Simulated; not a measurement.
**1 ML Co on Ta(110), 3 substrate layers: which magnetic order is lowest**

Aim: find out whether 1 ML Co on Ta(110), 3 substrate layers carries moments, and which collinear order costs least.

Main program and level: unnamed code; LDA; plane-wave spin-polarised DFT, collinear, PAW, relaxation of atoms; PAW set soft_1.

Most raw output is cut from this account.

### 1. Set-up

The cell holds 4 atoms: 3 Ta and 1 Co. Its edges and angles: a = 2.860 Å, b = 2.860 Å, c = 20.781 Å, α = 90.0°, β = 90.0°, γ = 109.5°. pseudomorphic film on the measured substrate lattice, hard-sphere layer spacings, unrelaxed, 14 A of vacuum. Vacuum lies along c.

Coordinates:

```cif
data_structure
_symmetry_space_group_name_H-M 'P 1'
_symmetry_Int_Tables_number 1
_cell_length_a 2.8601
_cell_length_b 2.8601
_cell_length_c 20.7814
_cell_angle_alpha 90.000
_cell_angle_beta 90.000
_cell_angle_gamma 109.471
_cell_volume 160.27
loop_
_atom_site_label
_atom_site_type_symbol
_atom_site_fract_x
_atom_site_fract_y
_atom_site_fract_z
_atom_site_occupancy
Ta1 Ta 0.00000 0.00000 0.33684 1
Ta2 Ta 0.50000 0.50000 0.44921 1
Ta3 Ta 0.00000 0.00000 0.56158 1
Co4 Co 0.50000 0.50000 0.66316 1
```

### 2. A first, coarse relaxation

The atoms that the input leaves free are moved downhill until their forces fall under the threshold; the cell stays fixed.

input.yaml

```yaml
crystal:
  lattice:
    - [1.65128, -2.335263, 0.0]
    - [1.65128, 2.335263, 0.0]
    - [0.0, 0.0, 20.781436]
  atoms:
    - { symbol: Ta, position: [0.0, 0.0, 0.336839] }
    - { symbol: Ta, position: [0.5, 0.5, 0.449212] }
    - { symbol: Ta, position: [0.0, 0.0, 0.561584] }
    - { symbol: Co, position: [0.5, 0.5, 0.663161], spin: 2.0 }
magnetization:
  spin_polarized: true
kpoints:
  mp_grid: { grid: [8, 8, 1] }
hamiltonian:
  xc: lda
  pseudopotentials: { kind: paw, paw: { folder: soft_1 }, xc_functional: pbe }
scf:
  occupations: { method: fermi_dirac, width: 0.15 }
  lower_state_search: "off"
relax:
  adjacent_minimum: "off"
  f_tol: 0.05
  max_steps: 40
```

The run is started by

```sh
> dft run input.yaml --threads 4 --pin off --max-ram 8192MiB --backend cpu --events-out ev --progress --plain --runs-dir out
```

Wall time 35 s (4 threads of Arm Neoverse V2, shared host); peak memory 0.52 GiB.

Step by step:

```csv
step,energy less that of the first step (eV),largest force component (eV/Å)
1,0.0000,1.8337
2,-0.4250,0.9638
3,-0.5268,0.6028
4,-0.5441,0.0833
5,-0.5444,0.0210
```

Forces are held to the 4 operations that the run works with; a distortion that breaks them can't arise in this run.

The atoms that moved most (Å):

```csv
atom,dx,dy,dz,length
Co4,0.000,0.000,-0.369,0.369
Ta1,0.000,0.000,0.247,0.247
Ta2,0.000,0.000,0.077,0.077
Ta3,0.000,0.000,0.044,0.044
```

The relaxation ends 136 meV an atom lower, with a largest force component of 0.021 eV/Å.

### 3. Relaxing the structure

The relaxation goes on from the geometry reached so far.

input.yaml, the sections that differ from step 2:

```yaml
crystal:
  lattice:
    - [1.65128, -2.335263, 0.0]
    - [1.65128, 2.335263, 0.0]
    - [0.0, 0.0, 20.781436]
  atoms:
    - { symbol: Ta, position: [0.0, 0.0, 0.34874656] }
    - { symbol: Ta, position: [0.5, 0.5, 0.45294079] }
    - { symbol: Ta, position: [0.0, 0.0, 0.56370789] }
    - { symbol: Co, position: [0.5, 0.5, 0.64540076], spin: 2.0 }
kpoints:
  mp_grid: { grid: [12, 12, 1] }
relax:
  adjacent_minimum: "off"
  f_tol: 0.01
  max_steps: 60
# magnetization, hamiltonian, scf: as in step 2
```

It took 71 s on 4 threads; peak memory 0.66 GiB.

No atom moved by 0.005 Å in the relaxation.

### 4. Run 1 (ferro +)

The first start has every moment pointing the same way.

input.yaml, the sections that differ from step 3:

```yaml
crystal:
  lattice:
    - [1.65128, -2.335263, 0.0]
    - [1.65128, 2.335263, 0.0]
    - [0.0, 0.0, 20.781436]
  atoms:
    - { symbol: Ta, position: [0.0, 0.0, 0.34892156] }
    - { symbol: Ta, position: [0.5, 0.5, 0.45283303] }
    - { symbol: Ta, position: [0.0, 0.0, 0.56361796] }
    - { symbol: Co, position: [0.5, 0.5, 0.64542345], spin: 2.0 }
checkpoint:
  write: ground.run
  compress: false
  write_wavefunctions: false
  write_every: 100000
# magnetization, kpoints, hamiltonian, scf: as in step 3
# relax: removed
```

Wall time 25 s (4 threads); peak memory 0.63 GiB.

Site moment by atom:

```csv
atom,site moment (μB)
Ta1,0.000
Ta2,0.005
Ta3,0.003
Co4,0.641
```

The run ends ferromagnetic, with moments up to 0.641 μB.

### 5. Run 2 (antiferro q=(1/2,1/2,0) +−)

Wavevectors q are in fractions of the reciprocal vectors of the first cell as typed.

Opposed moments come next; the k mesh has the same density, so that energies compare.

The cell is doubled to 8 atoms to hold this order.

input.yaml, the sections that differ from step 4:

```yaml
crystal:
  lattice:
    - [3.30256, -4.670526, 0.0]
    - [3.30256, 0.0, 0.0]
    - [0.0, 0.0, 20.781436]
  atoms:
    - { symbol: Ta, position: [0.0, 0.0, 0.34892156] }
    - { symbol: Ta, position: [0.5, 0.0, 0.34892156] }
    - { symbol: Ta, position: [0.0, 0.5, 0.45283303] }
    - { symbol: Ta, position: [0.5, 0.5, 0.45283303] }
    - { symbol: Ta, position: [0.0, 0.0, 0.56361796] }
    - { symbol: Ta, position: [0.5, 0.0, 0.56361796] }
    - { symbol: Co, position: [0.0, 0.5, 0.64542345], spin: 2.0 }
    - { symbol: Co, position: [0.5, 0.5, 0.64542345], spin: -2.0 }
kpoints:
  mp_grid: { grid: [6, 12, 1] }
# magnetization, hamiltonian, scf, checkpoint: as in step 4
```

It took 41 s on 4 threads; peak memory 1.1 GiB.

Site moment by atom:

```csv
atom,site moment (μB)
Ta1,0.0000
Ta2,0.0000
Ta3,0.0000
Ta4,0.0000
Ta5,0.0000
Ta6,0.0000
Co7,-0.0007
Co8,0.0007
```

The run ends non-magnetic by the rule used here (no moment over 0.15 μB; the largest is 0.001), 1.13 meV an atom above the first run in free energy.

### 6. Run 3 (antiferro q=(0,1/2,0) +−)

A self-consistent run from these starting moments shows which magnetic state they lead to.

The cell is doubled to 8 atoms to hold this order.

This run holds the same structure in another cell (a 5.720 → 2.860 Å, b 3.303 → 5.720 Å, γ 54.7 → 109.5°).

input.yaml, the sections that differ from step 5:

```yaml
crystal:
  lattice:
    - [1.65128, -2.335263, 0.0]
    - [3.30256, 4.670526, 0.0]
    - [0.0, 0.0, 20.781436]
  atoms:
    - { symbol: Ta, position: [0.0, 0.0, 0.34892156] }
    - { symbol: Ta, position: [0.0, 0.5, 0.34892156] }
    - { symbol: Ta, position: [0.5, 0.25, 0.45283303] }
    - { symbol: Ta, position: [0.5, 0.75, 0.45283303] }
    - { symbol: Ta, position: [0.0, 0.0, 0.56361796] }
    - { symbol: Ta, position: [0.0, 0.5, 0.56361796] }
    - { symbol: Co, position: [0.5, 0.25, 0.64542345], spin: 2.0 }
    - { symbol: Co, position: [0.5, 0.75, 0.64542345], spin: -2.0 }
kpoints:
  mp_grid: { grid: [12, 6, 1] }
# magnetization, hamiltonian, scf, checkpoint: as in step 5
```

Run time: 51 s. Hardware: 4 threads; peak memory 1.3 GiB; 3.3 min of CPU time.

The site moment vanishes on all atoms.

The run ends non-magnetic by the rule used here (no moment over 0.15 μB; the largest is 0.000), 1.13 meV an atom above the first run in free energy.

### 7. Energies of the orders

Lowest of the starts tried; no proof of the ground state; «order kept» is no where a typed moment turned over or fell under 0.15 μB. Ranking, by row:

```csv
typed order,final state,order kept,energy over the lowest (meV an atom),energy (meV a magnetic atom),largest moment (μB),net moment (μB a cell),atoms
ferro +,ferromagnetic,yes,0,0,0.641,0.674,4
"antiferro q=(1/2,1/2,0) +-",non-magnetic,no,1.128,4.513,0.001,0,8
"antiferro q=(0,1/2,0) +-",non-magnetic,no,1.128,4.514,0,0,8
```

### 8. Summary of results

| Property | Result |
| --- | --- |
| lowest state found | ferromagnetic (typed ferro +) |
| largest site moment in that state | 0.641 μB |
| net moment a cell in that state | 0.67 μB |
| next state | non-magnetic, 4.51 meV a magnetic atom higher |

Of the runs that finished, the ferromagnetic state from the start «ferro +» lies lowest, with moments up to 0.641 μB, 4.5 meV a magnetic atom below the next, a non-magnetic state. That difference is the free energy gained by forming the moments at this smearing; at zero width it is larger. 2 of 3 starts lost or turned typed moments, so their energies belong to the state reached, not the one typed. These are free energies at a smearing of 0.15 eV; extrapolated to zero width the step to the next state is 13.9 meV a magnetic atom.

Caveats: Only free energies at a smearing of 0.15 eV are compared; with states at the Fermi level the differences shift at zero width. Only 2 distinct end states were reached, which is no proof of the ground state: further patterns and wavevectors are not in the ranking. The program's own search for lower states was off in the run that this rests on.

[Logs and program files are shortened in this print: banners, set-up blocks, solver, clock and traceback lines can be left out without a mark of their own.]

[Logs are printed without paths, hosts, clocks, repeated set-up lines and the standing remarks that a program may print on its own settings, such as how far it seeks lower states.]

[Hosts, paths, dates, database ids (printed as entryN), source tags and the programs' standing remarks are cut or masked in the printed files.]

[Where a cell is said to come from a database of computed structures, the database is the Materials Project.]
